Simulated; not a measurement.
# Simulated STM of Ag(111)-(2x2)-Gd surface alloy, part 2 of 3

Aim: Tersoff-Hamann images and vacuum spectra of Ag(111)-(2x2)-Gd surface alloy.

Plane-wave DFT, PBE, built-in PAW (the session's first sound run).

So far, work function, upper face (eV): step 2 (relaxing the slab) 3.04.

### 3. Images and spectra

This step: plane-wave DFT, PBE, built-in PAW; Tersoff-Hamann images.

In the Tersoff-Hamann model the current follows the density of the states between the Fermi level and the bias, at the tip's place. That density is a faint tail, so the mesh is dense, empty bands are added and converged tightly, and narrow windows give the spectrum.

The input, input.yaml:

```yaml
crystal:
  lattice:
    - [5.7841334701, 0.0, 0.0]
    - [2.8920667351, 5.009206524, 0.0]
    - [0.0, 0.0, 25.200087803]
  atoms:
    - { symbol: Ag, position: [0.0, 0.0, 0.3373004121] }
    - { symbol: Ag, position: [0.0, 0.5, 0.3373004121] }
    - { symbol: Ag, position: [0.5, 0.0, 0.3373004121] }
    - { symbol: Ag, position: [0.5, 0.5, 0.3373004121] }
    - { symbol: Ag, position: [0.1666666667, 0.1666666667, 0.4310049507] }
    - { symbol: Ag, position: [0.1666666667, 0.6666666667, 0.4310049507] }
    - { symbol: Ag, position: [0.6666666667, 0.1666666667, 0.4310049507] }
    - { symbol: Ag, position: [0.6666666667, 0.6666666667, 0.4310049507] }
    - { symbol: Ag, position: [0.3354790543, 0.3354790543, 0.5271929847] }
    - { symbol: Ag, position: [0.3354790543, 0.8290418914, 0.5271929847] }
    - { symbol: Ag, position: [0.8290418914, 0.3354790543, 0.5271929847] }
    - { symbol: Ag, position: [0.8333333333, 0.8333333333, 0.525029424] }
    - { symbol: Ag, position: [-0.0007336091, -0.0007336091, 0.6210637158] }
    - { symbol: Ag, position: [-0.0007336091, 0.5014672182, 0.6210637158] }
    - { symbol: Ag, position: [0.5014672182, -0.0007336091, 0.6210637158] }
    - { symbol: Gd, position: [0.5, 0.5, 0.6479041646], spin: 7.0 }
magnetization:
  spin_polarized: true
kpoints:
  mp_grid: { grid: [12, 12, 1] }
hamiltonian:
  xc: pbe
scf:
  occupations: { method: fermi_dirac, width: 0.05 }
  convergence: { dr2_threshold: 1.0e-09 }
  n_extra_bands: 31
efield:
  axis: 3
  dipole_correction: true
  ramp_position: 0.97
  ramp_width: 0.06
output:
  band_densities:
    - { e_range: [-0.05, 0] }
    - { e_range: [-0.4, 0] }
    - { e_range: [-1.2, 0] }
    - { e_range: [0, 0.05] }
    - { e_range: [0, 0.4] }
    - { e_range: [0, 1.2] }
    - { e_range: [-2.0, -1.8] }
    - { e_range: [-1.8, -1.6] }
    - { e_range: [-1.6, -1.4] }
    - { e_range: [-1.4, -1.2] }
    - { e_range: [-1.2, -1.0] }
    - { e_range: [-1.0, -0.8] }
    - { e_range: [-0.8, -0.6] }
    - { e_range: [-0.6, -0.4] }
    - { e_range: [-0.4, -0.2] }
    - { e_range: [-0.2, 0.0] }
    - { e_range: [0.0, 0.2] }
    - { e_range: [0.2, 0.4] }
    - { e_range: [0.4, 0.6] }
    - { e_range: [0.6, 0.8] }
    - { e_range: [0.8, 1.0] }
    - { e_range: [1.0, 1.2] }
    - { e_range: [1.2, 1.4] }
    - { e_range: [1.4, 1.6] }
    - { e_range: [1.6, 1.8] }
    - { e_range: [1.8, 2.0] }
  band_residual_tolerance: 0.0001
  dos: { projected: true, e_range: [-5, 4] }
  write_potential: true
  write_density: true
  volumetric_format: npy
```

On the command line:

```console
dft run input.yaml --threads 4 --pin off --max-ram 12288MiB --backend cpu --events-out ev --progress --plain --runs-dir out
```

Numbers of over 12 decimals in the logs are rounded to 6 here.

Output:

```text
Warning: the band count 183 (scf.n_extra_bands) hosts the net moment |M| = 7.0000 μB (N_el = 303) but caps the reachable moment at 2·n_bands − N_el = 63.0000 μB, below the 186 bands that the automatic rule leaves for it — a moment growing past the seed, or the majority channel's smearing tail, pins there with fewer empty majority states than that count leaves; raise or omit scf.n_extra_bands unless the cap is intended
Gd: projections on atomic orbitals take those of the free atom [Kr 4d10] 4f7 5s2 5p6 5d1 6s2, of charge +0.00 (hamiltonian.pseudopotentials.projection_atoms); the dataset's partial waves leave at most 2.5e-4 of an orbital's norm unspanned inside its sphere
[...]
Crystal: 16 atoms, lattice volume = 730.145 Å³
Basis set: ecut = 420 eV, 14353 PW (Γ)
Bands: 183, of which v1, the nominal top of the filled ones, is band 152 counted from 1 (151 counted from 0)
Symmetry: 6 space group operations
k-points: 19 of 144 (time reversal used)
[...]
Starting moments: Σ|m| = 7 μB on 1 of 16 sites
[...]
SCF iter   1: F=—  HF=-123191.996739 eV  |F-HF|=—  |Δ(HF+E_count)|=         —  Δρ=2.12e-2 (↑2.11e-2 ↓2.12e-2)  dr2=1.53e1  dr2_m=6.53e-2  M=7.056 μB ∫|m|=7.092 μB  β_m=1.00  ethr=3.10e-3  p=-0.000 e·Å  D=-3.32e-7 V/Å  ΔV_dip=0.00 eV  dr2_dipole=1.38e-1  V_vac-E_F(+/−)=4.65/4.65 eV  ⟨swp⟩=6.5  Hψ=27073  notcnv=0  defer=191
[...]
SCF iter  16: F=-123188.177742 eV  HF=-123188.177742 eV  |F-HF|=3.06e-10  |Δ(HF+E_count)|=  1.75e-10  Δρ=8.29e-8 (↑5.36e-8 ↓8.29e-8)  dr2=1.30e-10  dr2_m=1.08e-11  M=7.158 μB ∫|m|=7.186 μB  ethr=1.00e-12  p=0.227 e·Å  D=5.63e-2 V/Å  ΔV_dip=-1.42 eV  dr2_dipole=1.58e-11  V_vac-E_F(+/−)=3.02/4.44 eV  ⟨swp⟩=15.3  Hψ=30093  notcnv=0
SCF 1 converged in 16 iterations: F = -123188.177742 eV  dr2 = 1.30e-10
[...]
NSCF: frozen V_eff on 1 k-points
efield: sawtooth ramp at fractional position 0.9700 (kept from the solve that this one continues, or follows in the run), width 0.0600; the density the first Hamiltonian is built on has a dipole p = 0.227 e·Å; the dipole correction subtracts the counter field D = 5.63e-2 V/Å, which shifts the + side's vacuum level by -1.42 eV against the − side's; the planar-averaged density in the ramp window peaks in size at 2.1e-6 e/Å³
SCF converged after 16 iterations
Magnetization: 7.1583 μB (155.0792 up, 147.9208 down)
Absolute magnetization: 7.1931 μB (∫|ρ↑−ρ↓|, with the PAW one-centre terms)
[...]
Per-site moments (μB) at R_I (Å): [(0.000229764, 1.192978), (0.000229764, 1.192978), (0.000229764, 1.192978), (0.00258415, 1.192978), (0.00195295, 1.192978), (0.000556704, 1.192978), (0.000556704, 1.192978), (0.000556704, 1.192978), (0.00436446, 1.177619), (0.00436446, 1.177619), (0.00436446, 1.177619), (0.00101039, 1.193222), (0.0080689, 1.187726), (0.0080689, 1.187726), (0.0080689, 1.187726), (6.872137, 1.225173)]
Free energy (F): -123188.177742 eV
[...]
Internal energy: -123188.102265 eV  (E = F + TS)
E sigma→0 (E₀):  -123188.140003 eV
Entropy (-TS):   -0.075477 eV (-4.717 meV/atom)
Fermi energy:    4.449773 eV
Dipole field:    D = 0.056314 V/Å  (p = 0.227230 e·Å, saw-weighted, corrected)
Work function:   Φ+ = 3.0229 eV   Φ− = 4.4421 eV
[...]
--- Band table (eV; the first three rows and the last of 38) ---
  k-point 0 ↑: bands = [... 148 lower, 1.7477, 2.8306, 4.3235, 4.3744, 4.4017, 4.4017, 5.0595, 5.0595, ... 27 higher]
  k-point 1 ↑: bands = [... 148 lower, 1.7150, 2.9034, 3.8867, 4.2284, 4.3477, 4.4157, 4.5424, 4.8571, ... 27 higher]
  k-point 2 ↑: bands = [... 148 lower, 1.6257, 3.0258, 3.1135, 3.6321, 4.0382, 4.2363, 4.5718, 4.7001, ... 27 higher]
  k-point 18 ↓: bands = [... 148 lower, 4.5873, 4.6221, 4.6741, 4.6910, 4.6976, 4.7008, 4.7210, 4.9617, ... 27 higher]
--- Band densities, each state counted as filled ---
  window                                       electrons  max residual (eV)  cut levels
  e_range: [-0.05, 0]                0.180556 + 0.291667             9.2e-7           0
  e_range: [-0.4, 0]                 1.173611 + 1.222222             1.3e-6           0
  e_range: [-1.2, 0]                 3.076389 + 3.076389             1.3e-6           0
  e_range: [0, 0.05]                 0.270833 + 0.034722             1.6e-6           0
  e_range: [0, 0.4]                  1.027778 + 7.805556             4.2e-6           0
  e_range: [0, 1.2]                 4.458333 + 10.243056             3.4e-5           0
  e_range: [-2, -1.8]                0.479167 + 0.500000             8.7e-7           0
  e_range: [-1.8, -1.6]              0.131944 + 0.270833             1.3e-6           0
  e_range: [-1.6, -1.4]              0.604167 + 0.402778             1.4e-6           0
  e_range: [-1.4, -1.2]              0.388889 + 0.500000             1.4e-6           0
  e_range: [-1.2, -1]                0.402778 + 0.444444             1.3e-6           0
  e_range: [-1, -0.8]                0.520833 + 0.430556             1.0e-6           0
  e_range: [-0.8, -0.6]              0.416667 + 0.479167             9.3e-7           0
  e_range: [-0.6, -0.4]              0.562500 + 0.500000             1.0e-6           0
  e_range: [-0.4, -0.2]              0.625000 + 0.479167             1.3e-6           0
  e_range: [-0.2, 0]                 0.548611 + 0.743056             1.1e-6           0
  e_range: [0, 0.2]                  0.562500 + 2.020833             3.5e-6           0
  e_range: [0.2, 0.4]                0.465278 + 5.784722             4.2e-6           0
  e_range: [0.4, 0.6]                0.604167 + 0.444444             1.3e-5           0
  e_range: [0.6, 0.8]                0.840278 + 0.687500             9.0e-6           0
  e_range: [0.8, 1]                  0.923611 + 0.562500             3.3e-5           0
  e_range: [1, 1.2]                  1.062500 + 0.743056             3.4e-5           0
  e_range: [1.2, 1.4]                0.909722 + 0.812500             3.0e-5           0
  e_range: [1.4, 1.6]                0.645833 + 0.645833             2.3e-5           0
  e_range: [1.6, 1.8]                1.020833 + 0.875000             2.4e-5           0
  e_range: [1.8, 2]                  0.597222 + 1.277778             1.0e-5           0
```

The job ended after 4.1 min (4 threads of Intel Xeon Platinum 8488C (Sapphire Rapids), shared host; peak memory 6 GiB).

Reading the cycles: dr2 is the Hartree energy of the density residual (eV), the measure of convergence; HF is the Harris–Foulkes estimate of the energy, which meets the free energy F at convergence.

Numbers from this step:

- energy at zero smearing: -123188.1400 eV
- total moment: 7.158 μB
- work function, upper face: 3.023 eV
- work function, lower face: 4.442 eV
- dipole along the normal: 0.2272 e·Å
- decay constant at -0.05 V: 0.8754 Å⁻¹
- decay constant at -0.4 V: 0.9527 Å⁻¹
- decay constant at -1.2 V: 0.9861 Å⁻¹
- decay constant at +0.05 V: 1.010 Å⁻¹
- decay constant at +0.4 V: 0.9262 Å⁻¹
- decay constant at +1.2 V: 0.7370 Å⁻¹
- step between the vacuum levels: -1.419 eV

Tip height over the top atom over a1 and a2. Constant current at the density 9.764e-04 e/Å^3, sample bias +1.2 V, tip polarisation 0.4 along the up spin.

Ten even steps from '0' (3.14 Å) to '9' (3.85 Å):
```
22233333322211100111
22334444433221000001
12344555544321100001
12345666665432100000
12456677776654210000
12456778887765421101
12456788998876542111
22356789999987653221
22346789999998764322
22345678999998765432
22234678999999876432
22234567899999876543
22223456788998876543
21112345677888776543
21111234566777766543
21111123445666665443
21111112334455554433
22111112223334443332
22211112222222222222
22222222222221111122
```
Columns: a1 from 0 to 0.95; rows upwards: a2 from 0 to 0.95.

Tip height over the top atom over a1 and a2. Constant current at the density 1.443e-05 e/Å^3, sample bias -0.05 V, tip polarisation 0.4 along the up spin.

Ten even steps from '_' (3.37 Å) to '@' (3.56 Å):
```
##%%%%@@@@@@@@@@@@%%%%##**++========++**
**##%%%%@@@@@@@@@@%%%%##**++==========++
++**####%%%%%%%%%%%%####**++============
++++**##################**++++==========
++++************************++++========
++++++****++++++++++++++****++++++======
++++****++++==--------==++++****++++++++
**********++==--::..::--==++************
########**++==--..____..--==++**########
%%%%%%####**++--::______::--++**####%%%%
%%%%%%%%%%##**++--..____..--++**##%%%%%%
@@@@@@@@@@%%##**++--::..::--++**##%%@@@@
@@@@@@@@@@@@%%##**++--------++**##%%@@@@
@@@@@@@@@@@@@@%%##**++======++**##%%@@@@
@@@@@@@@@@@@@@@@%%##**++++++++**##%%@@@@
@@@@@@@@@@@@@@@@@@%%##****++****##%%@@@@
@@@@@@@@@@@@@@@@@@%%####********####%%@@
@@@@@@@@@@@@@@@@@@%%%%##****++****##%%%%
%%@@@@@@@@@@@@@@@@%%%%##**++++++++**##%%
%%%%@@@@@@@@@@@@@@%%%%##**++++++++++**##
```
Columns: a1 from 0 to 0.95; rows upwards: a2 from 0 to 0.95.

Tip height over the top atom over a1 and a2. Constant current at the density 1.689e-04 e/Å^3, sample bias -1.2 V.

Ten even steps from '0' (3.467 Å) to '9' (3.510 Å):
```
99999999999976544567
89999999999986543456
78999999999987543345
67899988899987643334
67888877778888764444
67788766566788776555
77887754334577887766
88888753212357888887
99998753100135789999
99999864200024689999
99999976310013679999
99999987532123578999
98899998764334678999
87778999876555678999
87667899998777789999
87666789999887889999
97666679999988889999
98766678999988788999
99877778999987777899
99998889999987666789
```
Columns: a1 from 0 to 0.95; rows upwards: a2 from 0 to 0.95.

Tip height over the top atom over a1 and a2. Constant current at the density 1.724e-04 e/Å^3, sample bias -1.2 V, tip polarisation 0.4 along the up spin.

Ten even steps from '0' (3.458 Å) to '9' (3.512 Å):
```
99999999999987655678
89999999999987544457
78999999999987644446
67899988899987654445
67888877778888765445
67888766566788876656
77888754334578887777
88888753212357888888
99998753100135789999
99999864200024689999
99999976310013679999
99999987532123578999
88889998764334678999
88788999876555678999
87777899998777789999
87767789999888889999
88766788999988889999
98777778999988888999
99887788999987777899
99988888999987666789
```
Columns: a1 from 0 to 0.95; rows upwards: a2 from 0 to 0.95.

Density over a1 and a2. Constant height 3.5 Å over the top atom, sample bias -0.05 V.

Ten even steps from '_' (1.27 × 1e-5 e/Å³) to '@' (1.63 × 1e-5 e/Å³):
```
++**##%%@@@@@@@@%%##**++--::........::--
--++**%%@@@@@@@@@@%%**++--::..______..::
::==**##%%@@@@@@@@%%##**==::..________..
::--++**##%%@@@@@@%%##**++--::..______..
..--==++##%%%%%%%%%%%%##++==--....____..
::--==++**####%%%%%%####**++==--::......
::--==++****############****++==--::::::
--==++++**********************++++==----
++++****######************######****++++
******####%%####****++****####%%####****
######%%%%%%%%%%##********##%%%%%%%%%%##
%%%%%%%%@@@@@@%%%%##******##%%%%@@@@@@%%
@@@@@@@@@@@@@@@@%%%%##****##%%%%@@@@@@@@
@@@@@@@@@@@@@@@@@@%%####**####%%@@@@@@@@
@@@@@@@@@@@@@@@@@@%%%%##****##%%%%@@@@@@
@@@@@@@@@@@@@@@@@@%%####******####%%@@@@
@@@@@@@@@@@@@@@@%%%%##**++++++++**##%%%%
%%@@@@@@@@@@@@@@%%##****++======++****##
##%%@@@@@@@@@@@@%%##**++==--------==++**
**##%%@@@@@@@@@@%%##**++--::::..::::--++
```
Columns: a1 from 0 to 0.95; rows upwards: a2 from 0 to 0.95.

Local density of states 4 A over the top atom against energy, zero at the Fermi level; values in e/(Å³ eV):

| energy (eV) | mean over the cell | over Gd (atom 16) | over Ag (atom 13) |
| --- | --- | --- | --- |
| -1.90 | 1.0e-5 | 1.2e-5 | 9.7e-6 |
| -1.70 | 3.5e-6 | 6.0e-6 | 2.7e-6 |
| -1.50 | 3.2e-5 | 2.5e-5 | 3.4e-5 |
| -1.30 | 2.4e-5 | 2.6e-5 | 2.4e-5 |
| -1.10 | 4.3e-5 | 4.8e-5 | 4.2e-5 |
| -0.90 | 3.0e-5 | 2.9e-5 | 3.0e-5 |
| -0.70 | 4.4e-5 | 4.6e-5 | 4.3e-5 |
| -0.50 | 5.5e-5 | 5.8e-5 | 5.5e-5 |
| -0.30 | 6.0e-5 | 4.8e-5 | 6.4e-5 |
| -0.10 | 8.5e-5 | 6.4e-5 | 9.1e-5 |
| -0.03 | 1.3e-4 | 1.2e-4 | 1.3e-4 |
| 0.03 | 8.3e-5 | 1.8e-5 | 1.0e-4 |
| 0.10 | 6.4e-5 | 5.0e-5 | 6.8e-5 |
| 0.30 | 1.1e-4 | 8.5e-5 | 1.2e-4 |
| 0.50 | 1.3e-4 | 1.9e-4 | 1.2e-4 |
| 0.70 | 2.7e-4 | 4.1e-4 | 2.2e-4 |
| 0.90 | 4.2e-4 | 5.9e-4 | 3.7e-4 |
| 1.10 | 9.9e-4 | 0.00171 | 7.8e-4 |
| 1.30 | 0.00143 | 0.00317 | 9.3e-4 |
| 1.50 | 0.00158 | 0.00299 | 0.00116 |
| 1.70 | 0.00225 | 0.00432 | 0.00162 |
| 1.90 | 0.00241 | 0.00525 | 0.00155 |

Table of spin polarisation of the vacuum states at 4 A by energy, zero at the Fermi level:

| energy (eV) | mean over the cell | over Gd (atom 16) | over Ag (atom 13) |
| --- | --- | --- | --- |
| -1.90 | 0.143 | 0.339 | 0.0584 |
| -1.70 | -0.142 | -0.392 | 0.0256 |
| -1.50 | 0.230 | 0.309 | 0.209 |
| -1.30 | -0.249 | -0.105 | -0.298 |
| -1.10 | 0.0941 | 0.0367 | 0.112 |
| -0.90 | 0.304 | 0.249 | 0.316 |
| -0.70 | -0.311 | -0.139 | -0.371 |
| -0.50 | 0.238 | 0.0666 | 0.289 |
| -0.30 | 0.140 | -0.0229 | 0.173 |
| -0.10 | -0.0769 | -0.119 | -0.0772 |
| -0.03 | -0.145 | -0.512 | -0.0451 |
| 0.03 | 0.887 | 0.994 | 0.877 |
| 0.10 | 0.313 | 0.0165 | 0.380 |
| 0.30 | -0.576 | -0.450 | -0.610 |
| 0.50 | 0.395 | 0.475 | 0.360 |
| 0.70 | 0.391 | 0.531 | 0.317 |
| 0.90 | 0.470 | 0.601 | 0.412 |
| 1.10 | 0.649 | 0.716 | 0.604 |
| 1.30 | 0.545 | 0.724 | 0.370 |
| 1.50 | -0.243 | -0.140 | -0.326 |
| 1.70 | -0.314 | -0.228 | -0.400 |
| 1.90 | -0.689 | -0.777 | -0.624 |

States from -0.4 to 0 eV. Planar mean of the window's density against height over the top atom:

| height over the top atom (Å) | planar mean of the window's density (e/Å³) |
| --- | --- |
| 1.50 | 0.00252 |
| 1.75 | 0.00169 |
| 2.00 | 0.00112 |
| 2.25 | 7.2e-4 |
| 2.50 | 4.7e-4 |
| 2.75 | 3.0e-4 |
| 3.00 | 1.9e-4 |
| 3.25 | 1.2e-4 |
| 3.50 | 7.5e-5 |
| 3.75 | 4.7e-5 |
| 4.00 | 2.9e-5 |
| 4.25 | 1.8e-5 |
| 4.50 | 1.1e-5 |
| 4.75 | 6.8e-6 |
| 5.00 | 4.2e-6 |
| 5.25 | 2.6e-6 |
| 5.50 | 1.6e-6 |
| 5.75 | 9.6e-7 |
| 6.00 | 5.9e-7 |
| 6.25 | 3.6e-7 |
| 6.50 | 2.2e-7 |
| 6.75 | 1.3e-7 |
| 7.00 | 8.3e-8 |

Projected DOS per atom over height of the atomic layer and energy from the Fermi level. Layers: Ag4 Ag4 Ag4 Ag3 Gd from below.

Ten even steps from '0' (0.0 states/eV) to '9' (14.6 states/eV), each cell a mean:
```
00000
00000
00000
00001
00001
00002
00002
00001
00003
00009
00000
00000
00000
00000
00000
00000
00000
22200
21210
21220
22220
12229
```
Columns: height of the atomic layer (Å) from 8.5 to 16.3 (not evenly spaced); rows upwards: energy from the Fermi level (eV) from -4.97 to 3.92.

Spin density in the ca plane at fractional y = 0.500, with atoms of Ag and Gd within 0.2 Å of it.

Values in units of 1e0 e/Å³, 8 rows by 16 columns, each cell a mean:
```
0.0 0.0 0.0 0.0 0.0 0.0 0.0 0.0 0.0 0.0 0.0 0.0 0.0 0.0 0.0 0.0
0.0 0.0 0.0 0.0 0.0 0.0 0.0 0.0 0.0 0.0 0.0 0.0 0.0 0.0 0.0 0.0
0.0 0.0 0.0 0.0 0.0 0.0 0.0 0.0 0.2 0.0 0.0 0.0 0.0 0.0 0.0 0.0
0.0 0.0 0.0 0.0 0.0 0.0 0.0 0.2 6.5 0.5 0.0 0.0 0.0 0.0 0.0 0.0
0.0 0.0 0.0 0.0 0.0 0.0 0.0 0.1 4.0 0.3 0.0 0.0 0.0 0.0 0.0 0.0
0.0 0.0 0.0 0.0 0.0 0.0 0.0 0.0 0.1 0.0 0.0 0.0 0.0 0.0 0.0 0.0
0.0 0.0 0.0 0.0 0.0 0.0 0.0 0.0 0.0 0.0 0.0 0.0 0.0 0.0 0.0 0.0
0.0 0.0 0.0 0.0 0.0 0.0 0.0 0.0 0.0 0.0 0.0 0.0 0.0 0.0 0.0 0.0
```
Columns run along c (16.0 Å, from fractional 0.32 to 0.95 of the cell), rows up along a (5.8 Å). Atoms in or near the plane, at fractional coordinates: Ag at (0.34, 0.00), Ag at (0.34, 0.50), Ag at (0.62, 0.00), Gd at (0.65, 0.50).

Band density in the ca plane at fractional y = 0.500, with atoms of Ag and Gd within 0.2 Å of it.

Values in units of 1e-2 Å⁻³, 8 rows by 16 columns, each cell a mean:
```
0.3 0.1 0.1 0.1 0.1 0.1 0.1 0.2 0.1 0.1 0.0 0.0 0.0 0.0 0.0 0.0
0.2 0.1 0.2 0.1 0.1 0.1 0.1 0.2 0.2 0.1 0.0 0.0 0.0 0.0 0.0 0.0
0.2 0.2 0.2 0.1 0.1 0.1 0.1 0.2 0.3 0.2 0.0 0.0 0.0 0.0 0.0 0.0
0.5 0.2 0.2 0.1 0.1 0.1 0.1 0.3 2.7 0.5 0.0 0.0 0.0 0.0 0.0 0.0
0.4 0.2 0.2 0.1 0.1 0.1 0.1 0.3 1.8 0.3 0.0 0.0 0.0 0.0 0.0 0.0
0.1 0.2 0.1 0.1 0.1 0.1 0.1 0.2 0.3 0.1 0.0 0.0 0.0 0.0 0.0 0.0
0.2 0.1 0.1 0.1 0.1 0.1 0.1 0.1 0.2 0.1 0.0 0.0 0.0 0.0 0.0 0.0
0.4 0.1 0.1 0.1 0.1 0.1 0.1 0.3 0.2 0.1 0.0 0.0 0.0 0.0 0.0 0.0
```
Columns run along c (16.0 Å, from fractional 0.32 to 0.95 of the cell), rows up along a (5.8 Å). Atoms in or near the plane, at fractional coordinates: Ag at (0.34, 0.00), Ag at (0.34, 0.50), Ag at (0.62, 0.00), Gd at (0.65, 0.50).

(Part 2 of 3 ends here.)

[Logs are printed without paths, hosts, clocks, repeated set-up lines and the standing remarks that a program may print on its own settings, such as how far it seeks lower states.]

[Hosts, paths, dates, database ids (printed as entryN), source tags and the programs' standing remarks are cut or masked in the printed files.]
